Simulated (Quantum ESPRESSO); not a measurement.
# 1T-HfS2, 2 layers, AA stacking: a series in biaxial strain, part 5 of 7

Wanted: a table for 1T-HfS2, 2 layers, AA stacking against biaxial strain, and what can be fitted to it.

Quantum ESPRESSO 7.5; plane-wave DFT, PBE, GBRV ultrasoft pseudopotentials.

So far. Step 6 (Band structure, -4 %): Along this path the valence top lies at Γ and the conduction bottom at M. Step 7 (Relaxation with pw.x, -3 %): The relaxation lowers the energy by 11 meV an atom.

### 9. Relaxation with pw.x, 3 %

Level of this step: plane-wave DFT, PBE-D3(BJ), GBRV ultrasoft pseudopotentials (Quantum ESPRESSO 7.5).

File m7.relax.in:

```
&control
  prefix = 'm7.relax'
  outdir = './out'
  pseudo_dir = './pseudo'
  nstep = 40
  forc_conv_thr = 0.0003
  calculation = 'relax'
  tstress = .true.
/
&system
  ibrav = 0
  nat = 6
  ntyp = 2
  ecutwfc = 50
  ecutrho = 250
  vdw_corr = 'grimme-d3'
  dftd3_version = 4
  occupations = 'smearing'
  smearing = 'fd'
  degauss = 0.002
/
&electrons
  conv_thr = 1e-09
  mixing_beta = 0.4
  electron_maxstep = 120
  mixing_mode = 'plain'
/
&ions
/
ATOMIC_SPECIES
  S   32.0600  s_pbe_v1.4.uspp.F.UPF
  Hf  178.4900  hf_pbe_v1.uspp.F.UPF
CELL_PARAMETERS angstrom
  3.72502003827000 0.00000000000000 0.00000000000000
  -1.86251001965000 3.22596198275000 0.00000000000000
  0.00000000000000 0.00000000000000 24.62431838100000
ATOMIC_POSITIONS crystal
  S   0.666666666700 0.333333333300 0.322981570700
  Hf  0.000000000000 0.000000000000 0.382025112400
  S   0.333333333300 0.666666666700 0.440948283700
  S   0.666666666700 0.333333333300 0.559051716300
  Hf  0.000000000000 0.000000000000 0.617974887600
  S   0.333333333300 0.666666666700 0.677018429300
K_POINTS automatic
  12 12 1 0 0 0
```

On the command line:

```sh
$ OMP_NUM_THREADS=1 mpirun -n 4 pw.x -nk 4 -in m7.relax.in > m7.relax.out
```

Log:

```text
[banner, memory and clock lines left out]
Program PWSCF v.7.5 starts
[...]
Message from routine setup:
[...]
number of electrons       =        48.00
     number of Kohn-Sham states=           29
     kinetic-energy cutoff     =      50.0000  Ry
     charge density cutoff     =     250.0000  Ry
[...]
number of k points=    19  Fermi-Dirac smearing, width (Ry)=  0.0020
[...]
Dense  grid:   133273 G-vectors     FFT dimensions: (  36,  36, 240)
[...]
negative rho (up, down):  2.397E-01 0.000E+00
     Starting wfcs are   42 randomized atomic wfcs
[...]
negative rho (up, down):  2.321E-01 0.000E+00
[...]
estimated scf accuracy    <       2.26627593 Ry
[...]
negative rho (up, down):  2.313E-01 0.000E+00
[...]
estimated scf accuracy    <       0.43432975 Ry
[...]
negative rho (up, down):  2.329E-01 0.000E+00
[...]
estimated scf accuracy    <       0.04431670 Ry
[...]
negative rho (up, down):  2.347E-01 0.000E+00
[...]
estimated scf accuracy    <       0.01893060 Ry
[...]
negative rho (up, down):  2.351E-01 0.000E+00
[...]
estimated scf accuracy    <       0.01520914 Ry
[...]
negative rho (up, down):  2.352E-01 0.000E+00
[...]
estimated scf accuracy    <       0.00531206 Ry
[...]
negative rho (up, down):  2.358E-01 0.000E+00
[...]
estimated scf accuracy    <       0.00149389 Ry
[...]
negative rho (up, down):  2.358E-01 0.000E+00
[...]
estimated scf accuracy    <       0.00004583 Ry
[...]
negative rho (up, down):  2.358E-01 0.000E+00
[...]
estimated scf accuracy    <       0.00000340 Ry
[...]
negative rho (up, down):  2.358E-01 0.000E+00
[...]
estimated scf accuracy    <       0.00000051 Ry
[...]
negative rho (up, down):  2.358E-01 0.000E+00
[...]
estimated scf accuracy    <       0.00000002 Ry
[...]
negative rho (up, down):  2.358E-01 0.000E+00
[...]
estimated scf accuracy    <          1.7E-09 Ry
[...]
negative rho (up, down):  2.358E-01 0.000E+00
[...]
the Fermi energy is     0.2955 ev
!    total energy              =    -415.12564316 Ry
     estimated scf accuracy    <          8.7E-10 Ry
     smearing contrib. (-TS)   =      -0.00000000 Ry
     internal energy E=F+TS    =    -415.12564316 Ry
[...]
one-electron contribution =   -1738.15361464 Ry
     hartree contribution      =     871.55098735 Ry
     xc contribution           =    -185.07854383 Ry
     ewald contribution        =     636.66795635 Ry
[...]
convergence has been achieved in  13 iterations
     negative rho (up, down):  2.358E-01 0.000E+00
[...]
Total force =     0.042184     Total SCF correction =     0.000056
[...]
negative rho (up, down):  2.358E-01 0.000E+00
[...]
negative rho (up, down):  2.358E-01 0.000E+00
[...]
negative rho (up, down):  2.358E-01 0.000E+00
[...]
estimated scf accuracy    <       0.00011414 Ry
[...]
negative rho (up, down):  2.358E-01 0.000E+00
[...]
estimated scf accuracy    <       0.00001777 Ry
[...]
negative rho (up, down):  2.358E-01 0.000E+00
[...]
estimated scf accuracy    <       0.00000293 Ry
[...]
negative rho (up, down):  2.358E-01 0.000E+00
[...]
estimated scf accuracy    <       0.00000167 Ry
[...]
negative rho (up, down):  2.358E-01 0.000E+00
[...]
estimated scf accuracy    <       0.00000061 Ry
[...]
negative rho (up, down):  2.358E-01 0.000E+00
[...]
estimated scf accuracy    <       0.00000008 Ry
[...]
negative rho (up, down):  2.358E-01 0.000E+00
[...]
estimated scf accuracy    <          4.4E-09 Ry
[...]
negative rho (up, down):  2.358E-01 0.000E+00
[...]
the Fermi energy is     0.2920 ev
!    total energy              =    -415.12722576 Ry
     estimated scf accuracy    <          3.6E-10 Ry
     smearing contrib. (-TS)   =      -0.00000000 Ry
     internal energy E=F+TS    =    -415.12722576 Ry
[...]
one-electron contribution =   -1741.25140035 Ry
     hartree contribution      =     873.11110934 Ry
     xc contribution           =    -185.10299671 Ry
     ewald contribution        =     638.22858619 Ry
[...]
convergence has been achieved in   8 iterations
     negative rho (up, down):  2.358E-01 0.000E+00
[...]
Total force =     0.032842     Total SCF correction =     0.000064
[...]
negative rho (up, down):  2.358E-01 0.000E+00
[...]
negative rho (up, down):  2.358E-01 0.000E+00
[...]
negative rho (up, down):  2.358E-01 0.000E+00
[...]
estimated scf accuracy    <       0.00014325 Ry
[...]
negative rho (up, down):  2.358E-01 0.000E+00
[...]
estimated scf accuracy    <       0.00002585 Ry
[...]
negative rho (up, down):  2.358E-01 0.000E+00
[...]
estimated scf accuracy    <       0.00000434 Ry
[...]
negative rho (up, down):  2.358E-01 0.000E+00
[...]
estimated scf accuracy    <       0.00000155 Ry
[...]
negative rho (up, down):  2.358E-01 0.000E+00
[...]
estimated scf accuracy    <       0.00000063 Ry
[...]
negative rho (up, down):  2.358E-01 0.000E+00
[...]
estimated scf accuracy    <       0.00000007 Ry
[...]
negative rho (up, down):  2.358E-01 0.000E+00
[...]
estimated scf accuracy    <          3.0E-09 Ry
[...]
negative rho (up, down):  2.358E-01 0.000E+00
[...]
estimated scf accuracy    <          2.3E-10 Ry
[...]
negative rho (up, down):  2.358E-01 0.000E+00
[...]
estimated scf accuracy    <          3.5E-10 Ry
[...]
negative rho (up, down):  2.358E-01 0.000E+00
[...]
the Fermi energy is     0.2852 ev
!    total energy              =    -415.12850267 Ry
     estimated scf accuracy    <          2.9E-11 Ry
     smearing contrib. (-TS)   =      -0.00000000 Ry
     internal energy E=F+TS    =    -415.12850267 Ry
[...]
one-electron contribution =   -1744.68757861 Ry
     hartree contribution      =     874.84233154 Ry
     xc contribution           =    -185.12992023 Ry
     ewald contribution        =     639.95929440 Ry
[...]
convergence has been achieved in  10 iterations
     negative rho (up, down):  2.358E-01 0.000E+00
[...]
Total force =     0.022547     Total SCF correction =     0.000013
[...]
negative rho (up, down):  2.358E-01 0.000E+00
[...]
negative rho (up, down):  2.357E-01 0.000E+00
[...]
negative rho (up, down):  2.357E-01 0.000E+00
[...]
estimated scf accuracy    <       0.00034008 Ry
[...]
negative rho (up, down):  2.357E-01 0.000E+00
[...]
estimated scf accuracy    <       0.00007736 Ry
[...]
one-electron contribution =   -1752.42608984 Ry
     hartree contribution      =     878.74107289 Ry
     xc contribution           =    -185.18889019 Ry
     ewald contribution        =     643.85714395 Ry
[...]
convergence has been achieved in  10 iterations
     negative rho (up, down):  2.357E-01 0.000E+00
[...]
Total force =     0.000969     Total SCF correction =     0.000036
[...]
negative rho (up, down):  2.357E-01 0.000E+00
[...]
negative rho (up, down):  2.356E-01 0.000E+00
[...]
negative rho (up, down):  2.356E-01 0.000E+00
[...]
estimated scf accuracy    <       0.00000258 Ry
[...]
negative rho (up, down):  2.356E-01 0.000E+00
[...]
estimated scf accuracy    <       0.00000893 Ry
[...]
negative rho (up, down):  2.356E-01 0.000E+00
[...]
estimated scf accuracy    <       0.00000010 Ry
[...]
negative rho (up, down):  2.356E-01 0.000E+00
[...]
estimated scf accuracy    <       0.00000014 Ry
[...]
negative rho (up, down):  2.356E-01 0.000E+00
[...]
estimated scf accuracy    <       0.00000005 Ry
[...]
negative rho (up, down):  2.356E-01 0.000E+00
[...]
estimated scf accuracy    <          5.3E-09 Ry
[...]
negative rho (up, down):  2.356E-01 0.000E+00
[...]
estimated scf accuracy    <          1.5E-09 Ry
[...]
negative rho (up, down):  2.356E-01 0.000E+00
[...]
estimated scf accuracy    <          1.3E-10 Ry
[...]
negative rho (up, down):  2.356E-01 0.000E+00
[...]
estimated scf accuracy    <          7.2E-11 Ry
[...]
negative rho (up, down):  2.356E-01 0.000E+00
[...]
estimated scf accuracy    <          2.2E-11 Ry
[...]
negative rho (up, down):  2.356E-01 0.000E+00
[...]
the Fermi energy is     0.3123 ev
!    total energy              =    -415.12962930 Ry
     estimated scf accuracy    <          1.5E-13 Ry
     smearing contrib. (-TS)   =      -0.00000000 Ry
     internal energy E=F+TS    =    -415.12962930 Ry
[...]
one-electron contribution =   -1752.55229696 Ry
     hartree contribution      =     878.80399186 Ry
     xc contribution           =    -185.18878824 Ry
     ewald contribution        =     643.92033386 Ry
[...]
convergence has been achieved in  11 iterations
     negative rho (up, down):  2.356E-01 0.000E+00
[...]
Total force =     0.000950     Total SCF correction =     0.000001
[...]
negative rho (up, down):  2.356E-01 0.000E+00
[...]
WARNING: bfgs curvature condition failed, Theta= 0.822
[...]
negative rho (up, down):  2.356E-01 0.000E+00
[...]
negative rho (up, down):  2.356E-01 0.000E+00
[...]
estimated scf accuracy    <       0.00000378 Ry
[...]
negative rho (up, down):  2.356E-01 0.000E+00
[...]
estimated scf accuracy    <       0.00001310 Ry
[...]
negative rho (up, down):  2.356E-01 0.000E+00
[...]
estimated scf accuracy    <       0.00000015 Ry
[...]
negative rho (up, down):  2.356E-01 0.000E+00
[...]
estimated scf accuracy    <       0.00000023 Ry
[...]
negative rho (up, down):  2.356E-01 0.000E+00
[...]
estimated scf accuracy    <       0.00000008 Ry
[...]
negative rho (up, down):  2.356E-01 0.000E+00
[...]
estimated scf accuracy    <       0.00000001 Ry
[...]
negative rho (up, down):  2.356E-01 0.000E+00
[...]
estimated scf accuracy    <          3.4E-09 Ry
[...]
negative rho (up, down):  2.356E-01 0.000E+00
[...]
estimated scf accuracy    <          6.5E-10 Ry
[...]
negative rho (up, down):  2.356E-01 0.000E+00
[...]
estimated scf accuracy    <          7.9E-11 Ry
[...]
negative rho (up, down):  2.356E-01 0.000E+00
[...]
estimated scf accuracy    <          8.1E-11 Ry
[...]
negative rho (up, down):  2.356E-01 0.000E+00
[...]
the Fermi energy is     0.3122 ev
!    total energy              =    -415.12963037 Ry
     estimated scf accuracy    <          4.1E-12 Ry
     smearing contrib. (-TS)   =      -0.00000000 Ry
     internal energy E=F+TS    =    -415.12963037 Ry
[...]
one-electron contribution =   -1752.70885913 Ry
     hartree contribution      =     878.88220164 Ry
     xc contribution           =    -185.18872147 Ry
     ewald contribution        =     643.99862413 Ry
[...]
convergence has been achieved in  11 iterations
     negative rho (up, down):  2.356E-01 0.000E+00
[...]
Total force =     0.000944     Total SCF correction =     0.000010
[...]
negative rho (up, down):  2.356E-01 0.000E+00
[...]
negative rho (up, down):  2.355E-01 0.000E+00
[...]
estimated scf accuracy    <       0.00002132 Ry
[...]
negative rho (up, down):  2.355E-01 0.000E+00
[...]
estimated scf accuracy    <       0.00007133 Ry
[...]
negative rho (up, down):  2.355E-01 0.000E+00
[...]
estimated scf accuracy    <       0.00000068 Ry
[...]
negative rho (up, down):  2.355E-01 0.000E+00
[...]
estimated scf accuracy    <       0.00000159 Ry
[...]
negative rho (up, down):  2.355E-01 0.000E+00
[...]
estimated scf accuracy    <       0.00000049 Ry
[...]
negative rho (up, down):  2.355E-01 0.000E+00
[...]
estimated scf accuracy    <       0.00000008 Ry
[...]
negative rho (up, down):  2.355E-01 0.000E+00
[...]
estimated scf accuracy    <          1.0E-08 Ry
[...]
negative rho (up, down):  2.355E-01 0.000E+00
[...]
estimated scf accuracy    <          3.7E-09 Ry
[...]
negative rho (up, down):  2.355E-01 0.000E+00
[...]
estimated scf accuracy    <          1.3E-09 Ry
[...]
negative rho (up, down):  2.355E-01 0.000E+00
[...]
estimated scf accuracy    <          4.8E-11 Ry
[...]
negative rho (up, down):  2.355E-01 0.000E+00
[...]
estimated scf accuracy    <          6.3E-11 Ry
[...]
negative rho (up, down):  2.355E-01 0.000E+00
[...]
estimated scf accuracy    <          1.2E-11 Ry
[...]
negative rho (up, down):  2.355E-01 0.000E+00
[...]
the Fermi energy is     0.3121 ev
!    total energy              =    -415.12963471 Ry
     estimated scf accuracy    <          1.8E-12 Ry
     smearing contrib. (-TS)   =      -0.00000000 Ry
     internal energy E=F+TS    =    -415.12963471 Ry
[...]
one-electron contribution =   -1753.38680575 Ry
     hartree contribution      =     879.22097739 Ry
     xc contribution           =    -185.18874384 Ry
     ewald contribution        =     644.33783761 Ry
[...]
convergence has been achieved in  13 iterations
     negative rho (up, down):  2.355E-01 0.000E+00
[...]
Total force =     0.000918     Total SCF correction =     0.000006
[...]
negative rho (up, down):  2.355E-01 0.000E+00
[...]
negative rho (up, down):  2.354E-01 0.000E+00
[...]
negative rho (up, down):  2.354E-01 0.000E+00
[...]
estimated scf accuracy    <       0.00004870 Ry
[...]
negative rho (up, down):  2.354E-01 0.000E+00
[...]
estimated scf accuracy    <       0.00016324 Ry
[...]
negative rho (up, down):  2.354E-01 0.000E+00
[...]
estimated scf accuracy    <       0.00000179 Ry
[...]
negative rho (up, down):  2.354E-01 0.000E+00
[...]
estimated scf accuracy    <       0.00000395 Ry
[...]
negative rho (up, down):  2.354E-01 0.000E+00
[...]
estimated scf accuracy    <       0.00000131 Ry
[...]
negative rho (up, down):  2.354E-01 0.000E+00
[...]
estimated scf accuracy    <       0.00000030 Ry
[...]
negative rho (up, down):  2.354E-01 0.000E+00
[...]
estimated scf accuracy    <       0.00000003 Ry
[...]
negative rho (up, down):  2.354E-01 0.000E+00
[...]
estimated scf accuracy    <          6.1E-09 Ry
[...]
negative rho (up, down):  2.354E-01 0.000E+00
[...]
estimated scf accuracy    <          9.3E-09 Ry
[...]
negative rho (up, down):  2.354E-01 0.000E+00
[...]
estimated scf accuracy    <          6.9E-10 Ry
[...]
negative rho (up, down):  2.354E-01 0.000E+00
[...]
estimated scf accuracy    <          1.3E-11 Ry
[...]
negative rho (up, down):  2.354E-01 0.000E+00
[...]
```

The job ended after 15 min (4 MPI ranks of Arm Neoverse V1, shared host; peak memory 1.5 GiB).

Step by step:

| step | energy less that of the first step (eV) | largest force (eV/Å) |
| --- | --- | --- |
| 1 | 0.0000 | 0.5425 |
| 2 | -0.0215 | 0.4252 |
| 3 | -0.0389 | 0.2953 |
| 4 | -0.0527 | 0.0988 |
| 5 | -0.0542 | 0.0110 |
| 6 | -0.0542 | 0.0104 |
| 7 | -0.0542 | 0.0100 |
| 8 | -0.0543 | 0.0102 |
| 9 | -0.0543 | 0.0104 |
| 10 | -0.0544 | 0.0105 |
| 11 | -0.0544 | 0.0104 |
| 12 | -0.0545 | 0.0100 |
| 13 | -0.0547 | 0.0093 |
| 14 | -0.0549 | 0.0082 |
| 15 | -0.0551 | 0.0062 |

The atoms that moved most (Å):

| atom | dx | dy | dz | length |
| --- | --- | --- | --- | --- |
| S1 | 0.000 | 0.000 | 0.071 | 0.071 |
| S6 | 0.000 | 0.000 | -0.071 | 0.071 |
| S3 | 0.000 | 0.000 | -0.029 | 0.029 |
| S4 | 0.000 | 0.000 | 0.029 | 0.029 |
| Hf5 | 0.000 | 0.000 | -0.021 | 0.021 |
| Hf2 | 0.000 | 0.000 | 0.021 | 0.021 |

The relaxed structure:

```xyz
6
Lattice="3.7250 0.0000 0.0000 -1.8625 3.2260 0.0000 0.0000 0.0000 24.6243" Properties=species:S:1:pos:R:3
S     1.8625    1.0753    8.0244
Hf    0.0000    0.0000    9.4282
S     0.0000    2.1506   10.8291
S     1.8625    1.0753   13.7953
Hf    0.0000    0.0000   15.1961
S     0.0000    2.1506   16.5999
```

The relaxation lowers the energy by 9 meV an atom.

Numbers from this step:

```
free energy  : -5648.1272 eV
Fermi energy : 0.3127 eV
```

### 10. Self-consistent run, 3 %

Level of this step: plane-wave DFT, PBE, GBRV ultrasoft pseudopotentials (Quantum ESPRESSO 7.5).

File m7.scf.in:

```
&control
  prefix = 'm7.scf'
  outdir = './out'
  pseudo_dir = './pseudo'
  calculation = 'scf'
  tprnfor = .true.
/
&system
  ibrav = 0
  nat = 6
  ntyp = 2
  ecutwfc = 40
  ecutrho = 200
  occupations = 'smearing'
  smearing = 'fd'
  degauss = 0.002
  nbnd = 28
/
&electrons
  conv_thr = 1e-09
  mixing_beta = 0.4
  electron_maxstep = 120
  mixing_mode = 'plain'
/
ATOMIC_SPECIES
  S   32.0600  s_pbe_v1.4.uspp.F.UPF
  Hf  178.4900  hf_pbe_v1.uspp.F.UPF
CELL_PARAMETERS angstrom
  3.72502003827000 0.00000000000000 0.00000000000000
  -1.86251001965000 3.22596198275000 0.00000000000000
  0.00000000000000 0.00000000000000 24.62431838100000
ATOMIC_POSITIONS crystal
  S   0.666666666700 0.333333333300 0.325873396900
  Hf  0.000000000000 0.000000000000 0.382880678400
  S   0.333333333300 0.666666666700 0.439770619000
  S   0.666666666700 0.333333333300 0.560229381000
  Hf  0.000000000000 0.000000000000 0.617119321600
  S   0.333333333300 0.666666666700 0.674126603100
K_POINTS automatic
  12 12 1 0 0 0
```

On the command line:

```sh
$ OMP_NUM_THREADS=1 mpirun -n 4 pw.x -nk 4 -in m7.scf.in > m7.scf.out
```

Log:

```text
[banner, memory and clock lines left out]
Program PWSCF v.7.5 starts
[...]
Message from routine setup:
[...]
number of electrons       =        48.00
     number of Kohn-Sham states=           28
     kinetic-energy cutoff     =      40.0000  Ry
     charge density cutoff     =     200.0000  Ry
[...]
number of k points=    19  Fermi-Dirac smearing, width (Ry)=  0.0020
[...]
Dense  grid:    95273 G-vectors     FFT dimensions: (  32,  32, 216)
[...]
negative rho (up, down):  2.305E-01 0.000E+00
     Starting wfcs are   42 randomized atomic wfcs
[...]
negative rho (up, down):  2.224E-01 0.000E+00
[...]
estimated scf accuracy    <       2.28173506 Ry
[...]
negative rho (up, down):  2.215E-01 0.000E+00
[...]
estimated scf accuracy    <       0.41350445 Ry
[...]
negative rho (up, down):  2.231E-01 0.000E+00
[...]
estimated scf accuracy    <       0.03965065 Ry
[...]
negative rho (up, down):  2.242E-01 0.000E+00
[...]
estimated scf accuracy    <       0.01829862 Ry
[...]
negative rho (up, down):  2.245E-01 0.000E+00
[...]
estimated scf accuracy    <       0.01412451 Ry
[...]
negative rho (up, down):  2.245E-01 0.000E+00
[...]
estimated scf accuracy    <       0.00523914 Ry
[...]
negative rho (up, down):  2.250E-01 0.000E+00
[...]
estimated scf accuracy    <       0.00118081 Ry
[...]
negative rho (up, down):  2.250E-01 0.000E+00
[...]
estimated scf accuracy    <       0.00004436 Ry
[...]
negative rho (up, down):  2.250E-01 0.000E+00
[...]
estimated scf accuracy    <       0.00000564 Ry
[...]
negative rho (up, down):  2.250E-01 0.000E+00
[...]
estimated scf accuracy    <       0.00000030 Ry
[...]
negative rho (up, down):  2.250E-01 0.000E+00
[...]
estimated scf accuracy    <       0.00000025 Ry
[...]
negative rho (up, down):  2.250E-01 0.000E+00
[...]
estimated scf accuracy    <       0.00000008 Ry
[...]
negative rho (up, down):  2.250E-01 0.000E+00
[...]
estimated scf accuracy    <          2.0E-09 Ry
[...]
negative rho (up, down):  2.250E-01 0.000E+00
[...]
estimated scf accuracy    <       0.00000001 Ry
[...]
negative rho (up, down):  2.250E-01 0.000E+00
[...]
the Fermi energy is     0.4380 ev
!    total energy              =    -415.01513399 Ry
     estimated scf accuracy    <          7.9E-11 Ry
     smearing contrib. (-TS)   =      -0.00000000 Ry
     internal energy E=F+TS    =    -415.01513399 Ry
[...]
one-electron contribution =   -1766.31863680 Ry
     hartree contribution      =     885.67970916 Ry
     xc contribution           =    -185.19772846 Ry
     ewald contribution        =     650.82152210 Ry
     convergence has been achieved in  15 iterations
     negative rho (up, down):  2.250E-01 0.000E+00
[...]
Total force =     0.005494     Total SCF correction =     0.000021
[...]
```

Run time: 57 s. Hardware: 4 MPI ranks; peak memory 1 GiB; 3.8 min of CPU time.

Numbers from this step:

```
free energy                          : -5646.5686 eV
Fermi energy                         : 0.438 eV
valence top, on the run's zero       : -0.3252 eV
conduction bottom, on the run's zero : 1.191 eV
gap by band count                    : 1.516 eV
```

[end of part 5 of 7]

[Logs are printed without paths, hosts, clocks, repeated set-up lines and the standing remarks that a program may print on its own settings, such as how far it seeks lower states.]

[Hosts, paths, dates, database ids (printed as entryN), source tags and the programs' standing remarks are cut or masked in the printed files.]

[Maps of the electrostatic potential energy from the unnamed code leave out the sawtooth potential of an applied field or a dipole correction, so their vacuum need not be flat; planar profiles and work functions include it.]
